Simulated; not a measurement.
# 1T-MgBr2 monolayer in a perpendicular field, part 2 of 4

Wanted: the out-of-plane response of the 1T-MgBr2 monolayer. A positive field points along +c.

Plane-wave DFT, PBEsol-D3(BJ), built-in PAW (the session's first sound run).

So far. Step 2 (Relaxing the slab): The lattice constant a goes from 3.880 to 3.773 Å.

### Step 3. Single point, field 0

A sawtooth potential applies the field, turning back in the middle of the vacuum. With the dipole correction the typed value is the field outside the slab. The induced dipole is small, so the SCF threshold is tight.

The cell differs from the one that the last finished run ended in (c 28.752 → 21.029 Å).

File input.yaml:

```yaml
crystal:
  lattice:
    - [3.7733301901, 0.0, 0.0]
    - [-1.8866650951, 3.2677998015, 0.0]
    - [0.0, 0.0, 21.0285308306]
  atoms:
    - { symbol: Br, position: [0.6666666667, 0.3333333333, 0.4279899567] }
    - { symbol: Mg, position: [0.0, 0.0, 0.5] }
    - { symbol: Br, position: [0.3333333333, 0.6666666667, 0.5720100433] }
kpoints:
  mp_grid: { grid: [12, 12, 1] }
  band_path:
    path: [[0, 0, 0], [0.5, 0, 0], [0.33333333, 0.33333333, 0], [0, 0, 0]]
    npoints: 16
hamiltonian:
  xc: pbesol
  dispersion: d3bj
scf:
  occupations: { method: fermi_dirac, width: 0.02585 }
  convergence: { dr2_threshold: 1.0e-10 }
efield:
  axis: 3
  dipole_correction: true
  ramp_position: 0.97
  ramp_width: 0.06
  amplitude: 0
output:
  dos: { projected: true, e_range: [-6, 5] }
  bader: true
  write_potential: true
  write_density: true
  volumetric_format: npy
  elf: true
```

Run with:

```bash
$ dft run input.yaml --threads 4 --pin off --max-ram 6144MiB --backend cpu --events-out ev --progress --plain --runs-dir out
```

Numbers of over 12 decimals in the logs are rounded to 6 here.

The program printed:

```text
[...]
Crystal: 3 atoms, lattice volume = 259.292 Å³
Basis set: ecut = 420 eV, 5099 PW (Γ)
Bands: 16, of which v1, the nominal top of the filled ones, is band 12 counted from 1 (11 counted from 0)
Symmetry: 6 space group operations
k-points: 19 of 144 (time reversal used)
[...]
SCF iter   1: F=—  HF=-7389.962798 eV  |F-HF|=—  |Δ(HF+E_count)|=         —  Δρ=1.19e-3  dr2=3.97e-3  ethr=1.77e-3  p=0.000 e·Å  D=2.43e-14 V/Å  ΔV_dip=-0.00 eV  dr2_dipole=7.93e-9  V_vac-E_F(+/−)=4.75/4.75 eV  ⟨swp⟩=12.9  Hψ=2600  notcnv=0
efield: sawtooth ramp at fractional position 0.9700 (set: `efield.ramp_position`, or a place that a band, a saddle search or an elastic batch's reference lends), width 0.0600; the density the first Hamiltonian is built on has a dipole p = 0.000 e·Å; the dipole correction subtracts the counter field D = 2.43e-14 V/Å, which shifts the + side's vacuum level by -0.00 eV against the − side's; the planar-averaged density in the ramp window peaks in size at 2.2e-6 e/Å³
[...]
SCF iter   2: F=—  HF=-7389.962575 eV  |F-HF|=—  |Δ(HF+E_count)|=   2.24e-4  Δρ=4.98e-4  dr2=7.46e-4  ethr=1.66e-5  p=0.000 e·Å  D=5.26e-5 V/Å  ΔV_dip=-0.00 eV  dr2_dipole=3.66e-8  V_vac-E_F(+/−)=4.81/4.81 eV  ⟨swp⟩=3.4  Hψ=815  notcnv=0
[...]
SCF iter  10: F=-7389.962789 eV  HF=-7389.962789 eV  |F-HF|=4.55e-12  |Δ(HF+E_count)|=  3.82e-11  Δρ=5.10e-8  dr2=9.48e-12  ethr=1.00e-12  p=0.000 e·Å  D=7.93e-8 V/Å  ΔV_dip=-0.00 eV  dr2_dipole=1.46e-15  V_vac-E_F(+/−)=4.82/4.82 eV  ⟨swp⟩=3.5  Hψ=792  notcnv=0
SCF 1 converged in 10 iterations: F = -7389.962789 eV  dr2 = 9.48e-12
[...]
NSCF: frozen V_eff on 49 k-points
efield: sawtooth ramp at fractional position 0.9700 (kept from the solve that this one continues, or follows in the run), width 0.0600; the density the first Hamiltonian is built on has a dipole p = 0.000 e·Å; the dipole correction subtracts the counter field D = 7.93e-8 V/Å, which shifts the + side's vacuum level by -0.00 eV against the − side's; the planar-averaged density in the ramp window peaks in size at 5.2e-7 e/Å³
WARN: The output density's exchange-correlation potential varies sharply where the density is thin. Do not read a vacuum level from v_tot or v_xc, or from such a field of the output density. On a cell that repeats whose density bears no net charge and no dipole along the vacuum's axis use v_es (v_loc + v_h of the components); under efield.dipole_correction with no amplitude use v_es + v_field, which holds any externa [...]
SCF converged after 10 iterations
Free energy (F): -7389.962789 eV
[...]
Internal energy: -7389.962789 eV  (E = F + TS)
E sigma→0 (E₀):  -7389.962789 eV
Fermi energy:    -1.809454 eV
Dipole field:    D = 0.000000 V/Å  (p = 0.000000 e·Å, saw-weighted, corrected)
Work function:   Φ+ = 4.8215 eV   Φ− = 4.8215 eV
Levels:          The Fermi level and band energies are counted from a zero that moves with the ramp; work functions are not
[...]
--- Band table (eV; the first three rows and the last of 19) ---
  k-point 0: bands = [... 8 lower, -4.5889, -4.5889, -4.2617, -4.2617, 0.6047, 1.7137, 2.7870, 2.8399]
  k-point 1: bands = [... 8 lower, -4.7115, -4.6620, -4.5057, -4.2873, 0.8938, 2.0201, 2.8622, 2.9276]
  k-point 2: bands = [... 8 lower, -5.0638, -4.8394, -4.7434, -4.3695, 1.5046, 2.5434, 3.0405, 3.1924]
  k-point 18: bands = [... 8 lower, -6.7878, -6.1717, -5.0285, -5.0285, 2.1340, 3.7220, 3.7220, 5.3737]
--- Bader charges: 3 sites ---
  site symbol  charge [e]  shift [e]
     0     Br     -0.8328     0.0004
     1     Mg      1.6657     0.0009
     2     Br     -0.8328     0.0004
  estimated error of the sums over rays = 2.4e-4 e
```

Wall time 27 s (4 threads of Arm Neoverse N1, shared host); peak memory 0.48 GiB; 58 s of CPU time.

Numbers from this step:

```yaml
dipole_along_the_normal: 4.90e-8 e·Å
gap_along_the_path: 4.866 eV
smallest_direct_gap_along_the_path: 4.866 eV
ionisation_energy_upper_face: 7.274 eV
electron_affinity_upper_face: 2.407 eV
gap_the_smaller_of_path_and_mesh: 4.866 eV
```

Running mean over a fixed 2.8 Å (it still follows the layers) of the planar mean; the ramp of the sawtooth is left out. Electron's electrostatic potential energy less the Fermi level against z:

| z (Å) | electron's electrostatic potential energy less the Fermi level (eV) |
| --- | --- |
| 3.0 | 4.82 |
| 3.5 | 4.82 |
| 4.0 | 4.82 |
| 4.5 | 4.82 |
| 5.0 | 4.82 |
| 5.5 | 4.82 |
| 6.0 | 4.79 |
| 6.5 | 4.68 |
| 7.0 | 4.09 |
| 7.5 | 2.06 |
| 8.0 | -0.512 |
| 8.5 | -2.28 |
| 9.0 | -4.07 |
| 9.5 | -6.03 |
| 10.0 | -6.41 |
| 10.5 | -6.18 |
| 11.0 | -6.39 |
| 11.5 | -6.09 |
| 12.0 | -4.19 |
| 12.5 | -2.36 |
| 13.0 | -0.648 |
| 13.5 | 1.91 |
| 14.0 | 4.01 |
| 14.5 | 4.66 |
| 15.0 | 4.79 |
| 15.5 | 4.82 |
| 16.0 | 4.82 |
| 16.5 | 4.82 |
| 17.0 | 4.82 |
| 17.5 | 4.82 |
| 18.0 | 4.82 |

The density of states has structure finer than the step of the table below, so its rows give means over 0.25 eV, whole bins alone (the curve runs from -6 to 4.34 eV). Peaks (eV: height): -5.610: 5.95, -5.370: 13.6, -5.090: 5.73, -3.850: 5.58, -3.330: 7.68, -2.940: 13.8, 3.900: 5.93.

The density of states by energy, zero at the Fermi level of the run, which the smearing sets inside the gap; means over each step:

| energy (eV) | density of states (states/eV a cell) |
| --- | --- |
| -5.75 | 2.52 |
| -5.50 | 4.60 |
| -5.25 | 3.28 |
| -5.00 | 2.34 |
| -4.75 | 1.31 |
| -4.50 | 1.27 |
| -4.25 | 2.22 |
| -4.00 | 3.78 |
| -3.75 | 3.74 |
| -3.50 | 3.16 |
| -3.25 | 5.49 |
| -3.00 | 9.63 |
| -2.75 | 3.29 |
| -2.50 | 1.10 |
| -2.25 | 0 |
| -2.00 | 0 |
| -1.75 | 0 |
| -1.50 | 0 |
| -1.25 | 0 |
| -1.00 | 0 |
| -0.75 | 0 |
| -0.50 | 0 |
| -0.25 | 0 |
| 0.00 | 0 |
| 0.25 | 0 |
| 0.50 | 0 |
| 0.75 | 0 |
| 1.00 | 0 |
| 1.25 | 0 |
| 1.50 | 0 |
| 1.75 | 0 |
| 2.00 | 0 |
| 2.25 | 0 |
| 2.50 | 0.0891 |
| 2.75 | 0.212 |
| 3.00 | 0.518 |
| 3.25 | 1.25 |
| 3.50 | 1.64 |
| 3.75 | 2.69 |
| 4.00 | 2.25 |

Projected DOS per atom over height of the atomic layer and energy from the Fermi level. Layers: Br Mg Br from below.

Ten even steps from '0' (0.00 states/eV) to '9' (3.52 states/eV), each cell a mean:
```
010
030
010
000
000
000
000
000
000
000
000
000
000
000
101
909
505
505
202
202
404
212
```
Columns: height of the atomic layer (Å) from 9 to 12.0; rows upwards: energy from the Fermi level (eV) from -5.96 to 4.3.

Electronic bands along the path, in eV, zero at the Fermi level of the run, which the smearing sets inside the gap:

| point | band 9 | band 10 | band 11 | band 12 | band 13 | band 14 | band 15 | band 16 |
| --- | --- | --- | --- | --- | --- | --- | --- | --- |
| Γ | -2.78 | -2.78 | -2.45 | -2.45 | 2.41 | 3.52 | 4.60 | 4.65 |
| halfway | -3.75 | -3.24 | -2.95 | -2.68 | 3.71 | 4.25 | 5.01 | 5.48 |
| M | -3.80 | -3.60 | -3.17 | -2.93 | 2.98 | 4.22 | 4.65 | 6.06 |
| halfway | -4.28 | -3.91 | -3.27 | -3.10 | 3.61 | 5.01 | 5.27 | 6.26 |
| K | -4.98 | -4.36 | -3.22 | -3.22 | 3.94 | 5.53 | 5.53 | 7.18 |
| halfway | -4.10 | -3.27 | -3.14 | -2.86 | 4.11 | 4.89 | 4.92 | 5.86 |
| Γ | -2.78 | -2.78 | -2.45 | -2.45 | 2.41 | 3.52 | 4.60 | 4.65 |

The electronic bands as a text plot (rows in eV, shown from -6.0 to 4.6 only):

```
    4.4 |+++   +++++++++++++++++++                       +++   ++
    4.0 |   +++                      ++++++++++++++++++     +
    3.5 |+++    ++++++++          +++                  +++   ++++
    3.1 |    +++        ++++++++++                        ++
    2.7 | +++                                               ++++
    2.2 |+                                                      +
    1.8 |
    1.3 |
    0.9 |
    0.4 |
    0.0 |
   -0.4 |
   -0.9 |
   -1.3 |
   -1.8 |
   -2.2 |
   -2.7 |****************                          **************
   -3.1 |********************************************************
   -3.6 |    ******* ***********            ********   ******
   -4.0 |       *   *******************     ****   *******
   -4.4 |        ***               *** ***** ****** ***
   -4.9 |           ****              **************
   -5.3 |*************  ************** *****     ****************
   -5.8 |             *****************     *****
         Γ                   M           K                      Γ
```

Electrostatic potential energy in the ca plane at fractional y = 0.000, with atoms of Mg within 0.2 Å of it. With pseudopotentials it is smooth inside the atoms' cores, unlike the true potential.

Ten even steps from '0' (-16 eV) to '9' (3 eV), each cell a mean:
```
99999999999999999999862000047899999999999999
99999999999999999999874100368899999999999999
99999999999999999998876545677899999999999999
99999999999999999987777777777789999999999999
99999999999999999986667888876679999999999999
99999999999999999987667888776679999999999999
99999999999999999998777666777789999999999999
99999999999999999999875312468899999999999999
99999999999999999999863000157899999999999999
99999999999999999999851000047899999999999999
```
Columns run along c (16.0 Å, from fractional 0.08 to 0.84 of the cell; values clipped at the 3rd and 97th percentile), rows up along a (3.8 Å). Atoms in or near the plane, at fractional coordinates: Mg at (0.50, 0.00).

ELF in the ca plane at fractional y = 0.000, with atoms of Mg within 0.2 Å of it. It is the smooth field of the valence electrons, not physical close to the nuclei.

Ten even steps from '0' (0.00) to '9' (0.80), each cell a mean:
```
00000000000000000000001444201000000000000000
00000000000000000012331132023211000000000000
00000000000000001356775101367754200000000000
00000000000000013589997412689987420000000000
00000000000000024789998412799998521000000000
00000000000000014689998412699997520000000000
00000000000000002468886311588875310000000000
00000000000000000134552010145532100000000000
00000000000000000001110344111100000000000000
00000000000000000000001434300000000000000000
```
Columns run along c (16.0 Å, from fractional 0.08 to 0.84 of the cell), rows up along a (3.8 Å). Atoms in or near the plane, at fractional coordinates: Mg at (0.50, 0.00).

Valence density in the ca plane at fractional y = 0.000, with atoms of Mg within 0.2 Å of it. It is the smooth field of the valence electrons, not physical close to the nuclei.

Ten steps, logarithmic in the rise over the least value, from '0' (0 e/Å³) to '9' (25 e/Å³), each cell a mean:
```
00000000000000000000001687300000000000000000
00000000000000000000000243100000000000000000
00000000000000000000111000011100000000000000
00000000000000000001111000111110000000000000
00000000000000000011211000112110000000000000
00000000000000000011111000111110000000000000
00000000000000000001111000111100000000000000
00000000000000000000000111000000000000000000
00000000000000000000001475200000000000000000
00000000000000000000002798400000000000000000
```
Columns run along c (16.0 Å, from fractional 0.08 to 0.84 of the cell), rows up along a (3.8 Å). Atoms in or near the plane, at fractional coordinates: Mg at (0.50, 0.00).

The gap is 4.87 eV, with the valence edge 7.27 eV and the conduction edge 2.41 eV under the upper vacuum level.

### Step 4. Single point, field 0.1 V/Å

input.yaml: that of step 3 with these lines changed.

```diff
@@ -25,6 +25,4 @@
   ramp_width: 0.06
-  amplitude: 0
+  amplitude: 0.1
 output:
-  dos: { projected: true, e_range: [-6, 5] }
-  bader: true
   write_potential: true
@@ -32,2 +30 @@
   volumetric_format: npy
-  elf: true
```

The program printed:

```text
[...]
Crystal: 3 atoms, lattice volume = 259.292 Å³
Basis set: ecut = 420 eV, 5099 PW (Γ)
Bands: 16, of which v1, the nominal top of the filled ones, is band 12 counted from 1 (11 counted from 0)
Symmetry: 6 space group operations
k-points: 19 of 144 (time reversal used)
[...]
--- Band table (eV; the first three rows and the last of 19) ---
  k-point 0: bands = [... 8 lower, -4.5921, -4.5921, -4.2592, -4.2592, 0.6010, 1.7133, 2.5019, 3.0523]
  k-point 1: bands = [... 8 lower, -4.7133, -4.6648, -4.5034, -4.2852, 0.8894, 2.0182, 2.5963, 3.1234]
  k-point 2: bands = [... 8 lower, -5.0623, -4.8417, -4.7434, -4.3679, 1.4986, 2.5235, 2.8804, 3.3047]
  k-point 18: bands = [... 8 lower, -6.7736, -6.1713, -5.0460, -5.0109, 2.1333, 3.7103, 3.7309, 5.3620]
[key lines of the parts left out:]
SCF converged after 10 iterations
Free energy (F): -7389.964297 eV
Fermi energy:    -1.810210 eV
Dipole field:    D = 0.021041 V/Å  (p = 0.030150 e·Å, saw-weighted, corrected)
```

Wall time 19 s (4 threads); peak memory 0.45 GiB.

The dipole is 0.0302 e·Å, and the gap 4.860 eV.

### Step 5. Atoms held, field -0.1 V/Å

input.yaml: that of step 4 with these lines changed.

```diff
@@ -25,3 +25,3 @@
   ramp_width: 0.06
-  amplitude: 0.1
+  amplitude: -0.1
 output:
```

The program printed:

```text
[...]
Crystal: 3 atoms, lattice volume = 259.292 Å³
Basis set: ecut = 420 eV, 5099 PW (Γ)
Bands: 16, of which v1, the nominal top of the filled ones, is band 12 counted from 1 (11 counted from 0)
Symmetry: 6 space group operations
k-points: 19 of 144 (time reversal used)
[...]
--- Band table (eV; the first three rows and the last of 19) ---
  k-point 0: bands = [... 8 lower, -4.5921, -4.5921, -4.2592, -4.2592, 0.6010, 1.7133, 2.5019, 3.0523]
  k-point 1: bands = [... 8 lower, -4.7133, -4.6648, -4.5034, -4.2852, 0.8894, 2.0182, 2.5963, 3.1234]
  k-point 2: bands = [... 8 lower, -5.0623, -4.8417, -4.7434, -4.3679, 1.4986, 2.5235, 2.8804, 3.3047]
  k-point 18: bands = [... 8 lower, -6.7736, -6.1713, -5.0460, -5.0109, 2.1333, 3.7103, 3.7309, 5.3620]
[key lines of the parts left out:]
SCF converged after 10 iterations
Free energy (F): -7389.964297 eV
Fermi energy:    -1.810210 eV
Dipole field:    D = -0.021041 V/Å  (p = -0.030150 e·Å, saw-weighted, corrected)
```

Wall time 26 s (4 threads); peak memory 0.46 GiB; 30 s of CPU time.

The dipole is -0.0302 e·Å, and the gap 4.860 eV.

### Step 6. Atoms held, field 0.2 V/Å

input.yaml: that of step 5 with these lines changed.

```diff
@@ -25,3 +25,3 @@
   ramp_width: 0.06
-  amplitude: -0.1
+  amplitude: 0.2
 output:
```

The program printed:

```text
[...]
Crystal: 3 atoms, lattice volume = 259.292 Å³
Basis set: ecut = 420 eV, 5099 PW (Γ)
Bands: 16, of which v1, the nominal top of the filled ones, is band 12 counted from 1 (11 counted from 0)
Symmetry: 6 space group operations
k-points: 19 of 144 (time reversal used)
[...]
--- Band table (eV; the first three rows and the last of 19) ---
  k-point 0: bands = [... 8 lower, -4.6014, -4.6014, -4.2522, -4.2522, 0.5893, 1.7104, 2.1396, 2.9942]
  k-point 1: bands = [... 8 lower, -4.7184, -4.6732, -4.4965, -4.2791, 0.8754, 2.0032, 2.2551, 3.0674]
  k-point 2: bands = [... 8 lower, -5.0580, -4.8487, -4.7435, -4.3632, 1.4788, 2.4034, 2.6846, 3.2604]
  k-point 18: bands = [... 8 lower, -6.7610, -6.1700, -5.0634, -4.9933, 2.1311, 3.6956, 3.7368, 5.3278]
[key lines of the parts left out:]
SCF converged after 10 iterations
Free energy (F): -7389.968820 eV
Fermi energy:    -1.812808 eV
Dipole field:    D = 0.042087 V/Å  (p = 0.060308 e·Å, saw-weighted, corrected)
```

The job ended after 31 s (4 threads; peak memory 0.45 GiB).

The dipole is 0.0603 e·Å, and the gap 4.841 eV.

### Step 7. Atoms held, field -0.2 V/Å

input.yaml: that of step 6 with these lines changed.

```diff
@@ -25,3 +25,3 @@
   ramp_width: 0.06
-  amplitude: 0.2
+  amplitude: -0.2
 output:
```

The program printed:

```text
[...]
Crystal: 3 atoms, lattice volume = 259.292 Å³
Basis set: ecut = 420 eV, 5099 PW (Γ)
Bands: 16, of which v1, the nominal top of the filled ones, is band 12 counted from 1 (11 counted from 0)
Symmetry: 6 space group operations
k-points: 19 of 144 (time reversal used)
[...]
--- Band table (eV; the first three rows and the last of 19) ---
  k-point 0: bands = [... 8 lower, -4.6014, -4.6014, -4.2522, -4.2522, 0.5893, 1.7104, 2.1396, 2.9942]
  k-point 1: bands = [... 8 lower, -4.7184, -4.6732, -4.4965, -4.2791, 0.8754, 2.0032, 2.2551, 3.0674]
  k-point 2: bands = [... 8 lower, -5.0580, -4.8487, -4.7435, -4.3632, 1.4788, 2.4034, 2.6846, 3.2604]
  k-point 18: bands = [... 8 lower, -6.7610, -6.1700, -5.0634, -4.9933, 2.1311, 3.6956, 3.7368, 5.3278]
[key lines of the parts left out:]
SCF converged after 10 iterations
Free energy (F): -7389.968820 eV
Fermi energy:    -1.812808 eV
Dipole field:    D = -0.042087 V/Å  (p = -0.060308 e·Å, saw-weighted, corrected)
```

Wall time 28 s (4 threads); peak memory 0.46 GiB.

The dipole is -0.0603 e·Å, and the gap 4.841 eV.

### Step 8. Single point, field 0.35 V/Å

input.yaml: that of step 7 with these lines changed.

```diff
@@ -25,4 +25,6 @@
   ramp_width: 0.06
-  amplitude: -0.2
+  amplitude: 0.35
 output:
+  dos: { projected: true, e_range: [-6, 5] }
+  bader: true
   write_potential: true
@@ -30 +32,2 @@
   volumetric_format: npy
+  elf: true
```

The program printed:

```text
[...]
Crystal: 3 atoms, lattice volume = 259.292 Å³
Basis set: ecut = 420 eV, 5099 PW (Γ)
Bands: 16, of which v1, the nominal top of the filled ones, is band 12 counted from 1 (11 counted from 0)
Symmetry: 6 space group operations
k-points: 19 of 144 (time reversal used)
[...]
k-point 2: bands = [... 8 lower, -5.0468, -4.8671, -4.7439, -4.3511, 1.4014, 1.9343, 2.5726, 2.9526]
  k-point 18: bands = [... 8 lower, -6.7454, -6.1666, -5.0893, -4.9670, 2.1251, 3.6678, 3.7399, 5.2359]
--- Bader charges: 3 sites ---
  site symbol  charge [e]  shift [e]
     0     Br     -0.8416     0.0004
     1     Mg      1.6656     0.0009
     2     Br     -0.8240     0.0005
  estimated error of the sums over rays = 2.5e-4 e
[key lines of the parts left out:]
SCF converged after 10 iterations
Free energy (F): -7389.981260 eV
Fermi energy:    -1.822955 eV
Dipole field:    D = 0.073679 V/Å  (p = 0.105577 e·Å, saw-weighted, corrected)
```

Run time: 35 s. Hardware: 4 threads; peak memory 0.46 GiB.

The dipole is 0.106 e·Å, and the gap 4.787 eV.

(Continued in part 3 of 4.)

[Logs are printed without paths, hosts, clocks, repeated set-up lines and the standing remarks that a program may print on its own settings, such as how far it seeks lower states.]

[Hosts, paths, dates, database ids (printed as entryN), source tags and the programs' standing remarks are cut or masked in the printed files.]

[Maps of the electrostatic potential energy from the program leave out the sawtooth potential of an applied field or a dipole correction, so their vacuum need not be flat; planar profiles and work functions include it.]
